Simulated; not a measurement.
# Ir(111) / 3 × (3 Pt(111), 3 Ir(111)) / Ir(111): do interface resistances add?, part 2 of 2

Do coherent reflections add up in Ir(111) / 3 × (3 Pt(111), 3 Ir(111)) / Ir(111)?

unnamed code; plane-wave DFT, PBE, PAW files; ballistic transport by layer matching (Landauer), zero bias.

So far. Step 2 (With 3 films): The lead's potential steps by 15 meV from period to period, small in itself. The program estimates the junction's conductance to 5.6 % from the k-mesh, 0.3 % from the leads' distance from neutral and 21 % from their steps; more lead layers would test the latter.

### Step 3. With 4 films, bilayers 4

The stack now holds 4 films; the k-mesh follows the cell, and the energies span -0.27 to 0.27 eV.

System of this step: Ir(111) / 4 × (3 Pt(111), 3 Ir(111)) / Ir(111). The cell holds 29 atoms: 17 Ir and 12 Pt. Its edges and angles: a = 2.715 Å, b = 2.715 Å, c = 66.052 Å, α = 88.8°, β = 91.2°, γ = 120.0°. It derives from Ir and Pt. Regions: lead, 8 atoms (8 Ir); films, 21 atoms (12 Pt and 9 Ir). The structure is stacked along c, and the current runs across the ab planes.

input.yaml reads:

```yaml
crystal:
  lattice:
    - [2.7148657757, 0.0, 0.0]
    - [-1.3574328878, 2.3511427296, 0.0]
    - [-1.3574328878, 0.7837142432, 66.0333512694]
  atoms:
    - { symbol: Ir, position: [0.0055948461, 0.9944051539, 0.0167845383] }
    - { symbol: Ir, position: [0.3501178716, 0.6498821284, 0.0503536148] }
    - { symbol: Ir, position: [0.6946408971, 0.3053591029, 0.0839226914] }
    - { symbol: Ir, position: [0.0391639226, 0.9608360774, 0.1174917679] }
    - { symbol: Pt, position: [0.384054959, 0.615945041, 0.152164877] }
    - { symbol: Pt, position: [0.7293140062, 0.2706859938, 0.1879420185] }
    - { symbol: Pt, position: [0.0745730534, 0.9254269466, 0.2237191601] }
    - { symbol: Ir, position: [0.4194640897, 0.5805359103, 0.2583922691] }
    - { symbol: Ir, position: [0.7639871152, 0.2360128848, 0.2919613457] }
    - { symbol: Ir, position: [0.1085101407, 0.8914898593, 0.3255304222] }
    - { symbol: Pt, position: [0.4534011771, 0.5465988229, 0.3602035313] }
    - { symbol: Pt, position: [0.7986602243, 0.2013397757, 0.3959806728] }
    - { symbol: Pt, position: [0.1439192715, 0.8560807285, 0.4317578144] }
    - { symbol: Ir, position: [0.4888103078, 0.5111896922, 0.4664309235] }
    - { symbol: Ir, position: [0.8333333333, 0.1666666667, 0.5] }
    - { symbol: Ir, position: [0.1778563588, 0.8221436412, 0.5335690765] }
    - { symbol: Pt, position: [0.5227473952, 0.4772526048, 0.5682421856] }
    - { symbol: Pt, position: [0.8680064424, 0.1319935576, 0.6040193272] }
    - { symbol: Pt, position: [0.2132654896, 0.7867345104, 0.6397964687] }
    - { symbol: Ir, position: [0.5581565259, 0.4418434741, 0.6744695778] }
    - { symbol: Ir, position: [0.9026795514, 0.0973204486, 0.7080386543] }
    - { symbol: Ir, position: [0.247202577, 0.752797423, 0.7416077309] }
    - { symbol: Pt, position: [0.5920936133, 0.4079063867, 0.7762808399] }
    - { symbol: Pt, position: [0.9373526605, 0.0626473395, 0.8120579815] }
    - { symbol: Pt, position: [0.2826117077, 0.7173882923, 0.847835123] }
    - { symbol: Ir, position: [0.627502744, 0.372497256, 0.8825082321] }
    - { symbol: Ir, position: [0.9720257695, 0.0279742305, 0.9160773086] }
    - { symbol: Ir, position: [0.3165487951, 0.6834512049, 0.9496463852] }
    - { symbol: Ir, position: [0.6610718206, 0.3389281794, 0.9832154617] }
kpoints:
  mp_grid: { grid: [16, 16, 1] }
hamiltonian:
  xc: pbe
scf:
  occupations: { method: fermi_dirac, width: 0.1 }
output:
  transmission:
    leads: [[0, 1]]
    kmesh: [30, 30]
    e_range: [-0.27, 0.27]
    de: 0.036
  write_potential: true
  write_density: true
  volumetric_format: npy
```

Launch:

```bash
dft run input.yaml --threads 4 --pin off --max-ram 8192MiB --backend cpu --events-out ev --progress --plain --runs-dir out
```

Numbers of over 12 decimals in the logs are rounded to 6 here.

What it wrote:

```text
[...]
Crystal: 29 atoms, lattice volume = 421.493 Å³
Basis set: ecut = 420 eV, 8339 PW (Γ)
Bands: 303, of which v1, the nominal top of the filled ones, is band 253 counted from 1 (252 counted from 0)
Symmetry: 4 space group operations
k-points: 73 of 256
[...]
--- Transmission ---
  basis      : 55 plane waves across, 116 finite elements along
  points     : 241, standing for a mesh of 30 x 30
[...]
filled         : 13.1 meV under the level at which it is neutral
    channels       : 1.562222e0 a spin
[...]
slowest decay  : 0.0476 /Å at (0.3333, 0.3333)
  junction   : crystal 0 to crystal 0, 0.70 to 64.51 Å
    transmission   : 7.307009e-1 a spin
[...]
resistance     : 5.9548e-4 Ω µm² beyond half of each lead's own
[key lines of the parts left out:]
SCF converged after 10 iterations
Free energy (F): -353176.080041 eV
Fermi energy:    24.816086 eV
```

It took 8.7 min on 4 threads of Arm Neoverse V2, shared host; peak memory 6.5 GiB; 31 min of CPU time.

Numbers from this step:

```yaml
free_energy: -353176.0800 eV
energy_at_zero_smearing: -353175.5347 eV
fermi_energy: 24.82 eV
conductance_of_the_junction: 8.97e14 S/m²
junction_conductance_per_cell: 0.7393 G₀
estimated_errors_of_the_junction_s_conductance: 0.3, 2.3, 5.9, 19.1, 0.2 % (energy step, band edges, k-mesh, leads' steps, distance from neutral)
area_resistance_that_the_stack_adds_contact_term_taken_off_spin_by_spin: 0.5955 fΩ m²
```

Per spin. Transmission, zone mean against energy, zero at the Fermi level:

| energy (eV) | transmission, zone mean |
| --- | --- |
| -0.270 | 0.792 |
| -0.234 | 0.752 |
| -0.198 | 0.730 |
| -0.162 | 0.731 |
| -0.126 | 0.729 |
| -0.090 | 0.736 |
| -0.054 | 0.737 |
| -0.018 | 0.757 |
| 0.018 | 0.731 |
| 0.054 | 0.742 |
| 0.090 | 0.699 |
| 0.126 | 0.681 |
| 0.162 | 0.666 |
| 0.198 | 0.626 |
| 0.234 | 0.549 |
| 0.270 | 0.568 |

The conductance of the junction is 9.0e14 S/m², 1.9 % under the 9.1e14 S/m² of the last finished run, within the error estimates, leads' steps apart, of 5.6 and 5.9 %. The estimate from the leads' steps, 19 %, is larger still.

### Step 4. With 5 films, bilayers 5

The stack now holds 5 films; the k-mesh follows the cell, and the energies span -0.27 to 0.27 eV.

System of this step: Ir(111) / 5 × (3 Pt(111), 3 Ir(111)) / Ir(111). The cell holds 35 atoms: 20 Ir and 15 Pt. Its edges and angles: a = 2.715 Å, b = 2.715 Å, c = 79.786 Å, α = 89.0°, β = 91.0°, γ = 120.0°. It derives from Ir and Pt. Regions: lead, 8 atoms (8 Ir); films, 27 atoms (15 Pt and 12 Ir). The structure is stacked along c, and the current runs across the ab planes.

input.yaml reads:

```yaml
crystal:
  lattice:
    - [2.7148657757, 0.0, 0.0]
    - [-1.3574328878, 2.3511427296, 0.0]
    - [-1.3574328878, 0.7837142432, 79.7708408074]
  atoms:
    - { symbol: Ir, position: [0.0046313469, 0.9953686531, 0.0138940407] }
    - { symbol: Ir, position: [0.3472273741, 0.6527726259, 0.0416821222] }
    - { symbol: Ir, position: [0.6898234012, 0.3101765988, 0.0694702037] }
    - { symbol: Ir, position: [0.0324194284, 0.9675805716, 0.0972582852] }
    - { symbol: Pt, position: [0.3753200905, 0.6246799095, 0.1259602716] }
    - { symbol: Pt, position: [0.7185253876, 0.2814746124, 0.1555761629] }
    - { symbol: Pt, position: [0.0617306848, 0.9382693152, 0.1851920543] }
    - { symbol: Ir, position: [0.4046313469, 0.5953686531, 0.2138940407] }
    - { symbol: Ir, position: [0.7472273741, 0.2527726259, 0.2416821222] }
    - { symbol: Ir, position: [0.0898234012, 0.9101765988, 0.2694702037] }
    - { symbol: Pt, position: [0.4327240634, 0.5672759366, 0.2981721901] }
    - { symbol: Pt, position: [0.7759293605, 0.2240706395, 0.3277880815] }
    - { symbol: Pt, position: [0.1191346576, 0.8808653424, 0.3574039728] }
    - { symbol: Ir, position: [0.4620353198, 0.5379646802, 0.3861059593] }
    - { symbol: Ir, position: [0.8046313469, 0.1953686531, 0.4138940407] }
    - { symbol: Ir, position: [0.1472273741, 0.8527726259, 0.4416821222] }
    - { symbol: Pt, position: [0.4901280362, 0.5098719638, 0.4703841086] }
    - { symbol: Pt, position: [0.8333333333, 0.1666666667, 0.5] }
    - { symbol: Pt, position: [0.1765386305, 0.8234613695, 0.5296158914] }
    - { symbol: Ir, position: [0.5194392926, 0.4805607074, 0.5583178778] }
    - { symbol: Ir, position: [0.8620353198, 0.1379646802, 0.5861059593] }
    - { symbol: Ir, position: [0.2046313469, 0.7953686531, 0.6138940407] }
    - { symbol: Pt, position: [0.5475320091, 0.4524679909, 0.6425960272] }
    - { symbol: Pt, position: [0.8907373062, 0.1092626938, 0.6722119185] }
    - { symbol: Pt, position: [0.2339426033, 0.7660573967, 0.7018278099] }
    - { symbol: Ir, position: [0.5768432654, 0.4231567346, 0.7305297963] }
    - { symbol: Ir, position: [0.9194392926, 0.0805607074, 0.7583178778] }
    - { symbol: Ir, position: [0.2620353198, 0.7379646802, 0.7861059593] }
    - { symbol: Pt, position: [0.6049359819, 0.3950640181, 0.8148079457] }
    - { symbol: Pt, position: [0.948141279, 0.051858721, 0.8444238371] }
    - { symbol: Pt, position: [0.2913465761, 0.7086534239, 0.8740397284] }
    - { symbol: Ir, position: [0.6342472383, 0.3657527617, 0.9027417148] }
    - { symbol: Ir, position: [0.9768432654, 0.0231567346, 0.9305297963] }
    - { symbol: Ir, position: [0.3194392926, 0.6805607074, 0.9583178778] }
    - { symbol: Ir, position: [0.6620353198, 0.3379646802, 0.9861059593] }
kpoints:
  mp_grid: { grid: [16, 16, 1] }
hamiltonian:
  xc: pbe
scf:
  occupations: { method: fermi_dirac, width: 0.1 }
output:
  transmission:
    leads: [[0, 1]]
    kmesh: [30, 30]
    e_range: [-0.27, 0.27]
    de: 0.036
  write_potential: true
  write_density: true
  volumetric_format: npy
```

What it wrote:

```text
[...]
Crystal: 35 atoms, lattice volume = 509.180 Å³
Basis set: ecut = 420 eV, 10053 PW (Γ)
Bands: 366, of which v1, the nominal top of the filled ones, is band 305 counted from 1 (304 counted from 0)
Symmetry: 4 space group operations
k-points: 73 of 256
[...]
--- Transmission ---
  basis      : 55 plane waves across, 140 finite elements along
  points     : 241, standing for a mesh of 30 x 30
[...]
filled         : 13.3 meV under the level at which it is neutral
    channels       : 1.562222e0 a spin
[...]
slowest decay  : 0.0479 /Å at (0.3333, 0.3333)
  junction   : crystal 0 to crystal 0, 0.70 to 78.25 Å
    transmission   : 7.240662e-1 a spin
[...]
resistance     : 6.0832e-4 Ω µm² beyond half of each lead's own
[key lines of the parts left out:]
SCF converged after 10 iterations
Free energy (F): -426550.962810 eV
Fermi energy:    24.781510 eV
```

Run time: 14 min. Hardware: 4 threads; peak memory 6.8 GiB.

Numbers from this step:

```yaml
free_energy: -426550.9628 eV
energy_at_zero_smearing: -426550.3039 eV
fermi_energy: 24.78 eV
step_of_the_lead_s_potential: 15.4 meV
conductance_of_the_junction: 8.87e14 S/m²
junction_conductance_per_cell: 0.7308 G₀
estimated_errors_of_the_junction_s_conductance: 0.3, 3.3, 5.7, 20.1, 0.4 % (energy step, band edges, k-mesh, leads' steps, distance from neutral)
area_resistance_that_the_stack_adds_contact_term_taken_off_spin_by_spin: 0.6083 fΩ m²
```

Per spin. Transmission, zone mean against energy, zero at the Fermi level:

| energy (eV) | transmission, zone mean |
| --- | --- |
| -0.270 | 0.765 |
| -0.234 | 0.736 |
| -0.198 | 0.701 |
| -0.162 | 0.716 |
| -0.126 | 0.715 |
| -0.090 | 0.750 |
| -0.054 | 0.758 |
| -0.018 | 0.731 |
| 0.018 | 0.724 |
| 0.054 | 0.721 |
| 0.090 | 0.684 |
| 0.126 | 0.668 |
| 0.162 | 0.647 |
| 0.198 | 0.648 |
| 0.234 | 0.539 |
| 0.270 | 0.579 |

The conductance of the junction is 8.9e14 S/m², 1.1 % under the 9.0e14 S/m² of the last finished run, within the error estimates, leads' steps apart, of 5.9 and 5.7 %. The estimate from the leads' steps, 20 %, is larger still.

### Step 5. The ladder

Times are for 4 threads of Arm Neoverse V2, shared host. The series side by side:

| no. | bilayers | area resistance that the stack adds (contact term taken off, spin by spin) (fΩ m²) | conductance of the junction (S/m²) | time | memory (GiB) |
| --- | --- | --- | --- | --- | --- |
| 1 | 3 | 0.5744 | 9.15e14 | 9.6 min | 4.3 |
| 2 | 4 | 0.5955 | 8.97e14 | 8.7 min | 6.5 |
| 3 | 5 | 0.6083 | 8.87e14 | 14 min | 6.8 |

### Step 6. With 4 films

A repeat with other settings, which the program refuses.

This step: plane-wave DFT, PBE, PAW files; ballistic transport by layer matching (Landauer), zero bias; changed: kpoints.mp_grid.grid = [24, 24, 1], hamiltonian.hubbard = {"sites": [{"species": "Ir", "l": "d", "u_eff": 4.0}], "double_counting": "fll"}, magnetization = {"spin_polarized": true}.

System of this step: Ir(111) / 4 × (3 Pt(111), 3 Ir(111)) / Ir(111). The cell holds 29 atoms: 17 Ir and 12 Pt. Its edges and angles: a = 2.715 Å, b = 2.715 Å, c = 66.052 Å, α = 88.8°, β = 91.2°, γ = 120.0°. It derives from Ir and Pt. Regions: lead, 8 atoms (8 Ir); films, 21 atoms (12 Pt and 9 Ir). The structure is stacked along c, and the current runs across the ab planes.

input.yaml reads:

```yaml
crystal:
  lattice:
    - [2.7148657757, 0.0, 0.0]
    - [-1.3574328878, 2.3511427296, 0.0]
    - [-1.3574328878, 0.7837142432, 66.0333512694]
  atoms:
    - { symbol: Ir, position: [0.0055948461, 0.9944051539, 0.0167845383], spin: 3.0 }
    - { symbol: Ir, position: [0.3501178716, 0.6498821284, 0.0503536148], spin: 3.0 }
    - { symbol: Ir, position: [0.6946408971, 0.3053591029, 0.0839226914], spin: 1.0 }
    - { symbol: Ir, position: [0.0391639226, 0.9608360774, 0.1174917679], spin: 2.0 }
    - { symbol: Pt, position: [0.384054959, 0.615945041, 0.152164877], spin: 1.0 }
    - { symbol: Pt, position: [0.7293140062, 0.2706859938, 0.1879420185], spin: 2.0 }
    - { symbol: Pt, position: [0.0745730534, 0.9254269466, 0.2237191601], spin: 1.0 }
    - { symbol: Ir, position: [0.4194640897, 0.5805359103, 0.2583922691], spin: 3.0 }
    - { symbol: Ir, position: [0.7639871152, 0.2360128848, 0.2919613457], spin: 1.0 }
    - { symbol: Ir, position: [0.1085101407, 0.8914898593, 0.3255304222], spin: 1.0 }
    - { symbol: Pt, position: [0.4534011771, 0.5465988229, 0.3602035313], spin: 2.0 }
    - { symbol: Pt, position: [0.7986602243, 0.2013397757, 0.3959806728], spin: 1.0 }
    - { symbol: Pt, position: [0.1439192715, 0.8560807285, 0.4317578144], spin: 2.0 }
    - { symbol: Ir, position: [0.4888103078, 0.5111896922, 0.4664309235], spin: 2.0 }
    - { symbol: Ir, position: [0.8333333333, 0.1666666667, 0.5], spin: 3.0 }
    - { symbol: Ir, position: [0.1778563588, 0.8221436412, 0.5335690765], spin: 2.0 }
    - { symbol: Pt, position: [0.5227473952, 0.4772526048, 0.5682421856], spin: 3.0 }
    - { symbol: Pt, position: [0.8680064424, 0.1319935576, 0.6040193272], spin: 3.0 }
    - { symbol: Pt, position: [0.2132654896, 0.7867345104, 0.6397964687], spin: 1.0 }
    - { symbol: Ir, position: [0.5581565259, 0.4418434741, 0.6744695778], spin: 1.0 }
    - { symbol: Ir, position: [0.9026795514, 0.0973204486, 0.7080386543], spin: 2.0 }
    - { symbol: Ir, position: [0.247202577, 0.752797423, 0.7416077309], spin: 3.0 }
    - { symbol: Pt, position: [0.5920936133, 0.4079063867, 0.7762808399], spin: 3.0 }
    - { symbol: Pt, position: [0.9373526605, 0.0626473395, 0.8120579815], spin: 1.0 }
    - { symbol: Pt, position: [0.2826117077, 0.7173882923, 0.847835123], spin: 2.0 }
    - { symbol: Ir, position: [0.627502744, 0.372497256, 0.8825082321], spin: 2.0 }
    - { symbol: Ir, position: [0.9720257695, 0.0279742305, 0.9160773086], spin: 1.0 }
    - { symbol: Ir, position: [0.3165487951, 0.6834512049, 0.9496463852], spin: 2.0 }
    - { symbol: Ir, position: [0.6610718206, 0.3389281794, 0.9832154617], spin: 3.0 }
kpoints:
  mp_grid: { grid: [24, 24, 1] }
hamiltonian:
  xc: pbe
  hubbard: { sites: [{ species: Ir, l: d, u_eff: 4.0 }], double_counting: fll }
scf:
  occupations: { method: fermi_dirac, width: 0.1 }
output:
  transmission:
    leads: [[0, 1]]
    kmesh: [30, 30]
    e_range: [-0.27, 0.27]
    de: 0.036
  write_potential: true
  write_density: true
  volumetric_format: npy
magnetization:
  spin_polarized: true
```

What it wrote:

```text
Warning: crystal.symmetry: narrowed to the stabiliser of the k-point mesh — unitary ops 6 → 2; excluded 4 operations that carry a point of the 24×24×1 mesh (shift [0, 0, 0]) off the mesh (the run samples exactly the mesh kpoints.mp_grid names, as under crystal.symmetry.detect: false, and its converged state has the mesh's symmetry, not the crystal's; ε∞, the Born charges and the force constants of a linear response (`dielectric:` by the response, `phonons.method: dfpt`) are averaged over those of the crystal's operations that the state keeps within a tolerance, where `mesh_tensors`, `unaveraged_element` or `gamma_mean_max_change_ev_ang2` stands beside them; [rest of the remark cut]
Warning: where an SCF of this run starts from atoms to list the orders of its open shells, Pt (sites 16, 17, 22, from 0) starts with 1.00 μB on its 5d shell and 1.00 μB on its 6s shell, in the place of the 3.00 μB that the deck gives it: its open shells can hold no more by Hund's first rule. To start from spheres of the given moment, type scf.initial_density.shell_occupations: []
Ir: projections on atomic orbitals take those of the free atom [Kr 4d10 4f14] 5s2 5p6 5d7 6s2, of charge +0.00 (hamiltonian.pseudopotentials.projection_atoms); the dataset's partial waves leave at most 8.4e-5 of an orbital's norm unspanned inside its sphere
Pt: projections on atomic orbitals take those of the free atom [Kr 4d10 4f14] 5s2 5p6 5d9 6s1, of charge +0.00 (hamiltonian.pseudopotentials.projection_atoms); the dataset's partial waves leave at most 9.1e-5 of an orbital's norm unspanned inside its sphere
Engine: dft, aarch64-unknown-linux-gnu
Pseudopotentials: kind: paw
Pseudopotential: Ir, paw, valence charge 17, recommended cutoff 420 eV (normal), Ir.paw
Pseudopotential: Pt, paw, valence charge 18, recommended cutoff 420 eV (normal), Pt.paw
Functional definition: PBE
  parameter kappa = 0.804
  parameter beta = 0.066725
  exchange = pbe_x(kappa = kappa, mu = beta*pi^2/3)
  correlation = pbe_c(beta = beta)
Error: memory limit exceeded: the `cold-start seed` phase needs 19.22 GiB against the run's memory maximum of 8.00 GiB; largest carriers: wavefunctions 13.03 GiB, hubbard atomic tables 5.59 GiB, unmodelled-tail allowance 0.36 GiB, ion tables 0.11 GiB, plane-wave basis 0.08 GiB; a later phase of this entry needs more than this one; wavefunction blocks cannot be spilled: the DFT+U terms tabulate every k-point at once
with nothing else changed it takes a maximum of at least 19.23 GiB, with nothing to spare, and 21.15 GiB leaves up to a tenth: --max-ram 21.15GiB where that set the maximum, else more of the term that did, and with no share typed, where 21.15 GiB is over 0.88 of the host's memory or its container's limit, a share of 0.88 or more that holds the maximum too (--max-ram-frac F), where one does; The budget is ten eleventh [...]
```

The job ended after 44 s (4 threads; peak memory 6.3 GiB).

The input was rejected at the start.

The program's message: “Error: memory limit exceeded: the `cold-start seed` phase needs 19.22 GiB against the run's memory maximum of 8.00 GiB; largest carriers: wavefunctions 13.03 GiB, hubbard atomic tables 5.59 GiB, unmod …”

### Step 7. Outcome

```yaml
area_resistance_3_films: 0.574 fΩ m²
area_resistance_4_films: 0.595 fΩ m²
area_resistance_5_films: 0.608 fΩ m²
```

In words: The stack adds 0.57 fΩ m² with 3 films and 0.61 fΩ m² with 5. From 4 films on no step exceeds the two runs' error estimates together, so further interfaces add little that these runs resolve. Atoms sit on ideal sites and aren't relaxed. Spin-orbit coupling is left out, which matters for Ir and Pt. The program's estimate of the error from the leads' steps alone runs to 21 %, although the steps are small; only longer leads would test it. Pt(111) is compressed by 2.1 % in plane to fit Ir(111), at its own atomic volume.

[Logs are printed without paths, hosts, clocks, repeated set-up lines and the standing remarks that a program may print on its own settings, such as how far it seeks lower states.]

[Hosts, paths, dates, database ids (printed as entryN), source tags and the programs' standing remarks are cut or masked in the printed files.]
